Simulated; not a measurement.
## The 1T-MnSeTe monolayer under a gate: cost of one run

Plane-wave DFT, PBE-D3(BJ), built-in PAW. The cell holds 3 atoms.

input.yaml reads:

```yaml
crystal:
  lattice:
    - [2.89309889, 0.0, 0.0]
    - [-1.44654945, 2.50549714, 0.0]
    - [0.0, 0.0, 28.7800409]
  atoms:
    - { symbol: Te, position: [0.6666666667, 0.3333333333, 0.4572613376], spin: -0.1 }
    - { symbol: Mn, position: [0.0, 0.0, 0.5054388914], spin: 2.98 }
    - { symbol: Se, position: [0.3333333333, 0.6666666667, 0.5427386624], spin: -0.06 }
  periodic: [true, true, false]
  symmetry: { detect: true }
magnetization:
  spin_polarized: true
total_charge: -0.011326
kpoints:
  mp_grid: { grid: [48, 48, 1] }
hamiltonian:
  xc: pbe
  dispersion: d3bj
scf:
  occupations: { method: fermi_dirac, width: 0.02585 }
  convergence: { dr2_threshold: 1.0e-10 }
  max_iter: 80
output:
  forces: true
  eigenvalues: true
  write_potential: true
  write_density: true
  volumetric_format: npy
external_charges:
  - { charge: 0, barrier: 10, axis: 3, height: 22.525, sigma: 0.25 }
  - { charge: 0.011326, axis: 3, height: 24.025, sigma: 0.42 }
```

Run with:

```bash
> dft run input.yaml --threads 4 --pin off --max-ram 12288MiB --backend cpu --events-out ev --progress --plain --runs-dir out
```

The cutoff in use is 420 eV. For reference, a run of the same kind (3 atoms, 217 k-points, 31 bands, 7,873 plane waves and two spins; 14 SCF cycles) took 4.7 min and 3.7 GiB on the same hardware.

What time and memory should one allow on 4 threads of Arm Neoverse V1, shared host?

A cutoff of 420 eV is a sphere of radius 10.5 Å⁻¹, so a cell of 209 Å³ holds about V·G³/6π² = 4,077 plane waves. Symmetry cuts the 48×48×1 mesh from 2304 to 217 points. The run has 217 k-points, 31 bands, 4,081 plane waves and two spins. Taking the work of a cycle as k-points × spins × bands × plane waves, that is 0.52 times the reference, or 2.4 min at the reference's 14 cycles. The run needed 17 SCF cycles, which makes it about 3 min. One copy of the wavefunctions takes 0.82 GiB at 16 bytes a coefficient, against 1.6 GiB in the reference; grids, projectors and work arrays come on top. Measured: about 3.5 min, with a peak of 2.1 GiB. The estimate holds within 25 %.

[Logs are printed without paths, hosts, clocks, repeated set-up lines and the standing remarks that a program may print on its own settings, such as how far it seeks lower states.]

[Hosts, paths, dates, database ids (printed as entryN), source tags and the programs' standing remarks are cut or masked in the printed files.]

[Maps of the electrostatic potential energy from the program leave out the sawtooth potential of an applied field or a dipole correction, so their vacuum need not be flat; planar profiles and work functions include it.]
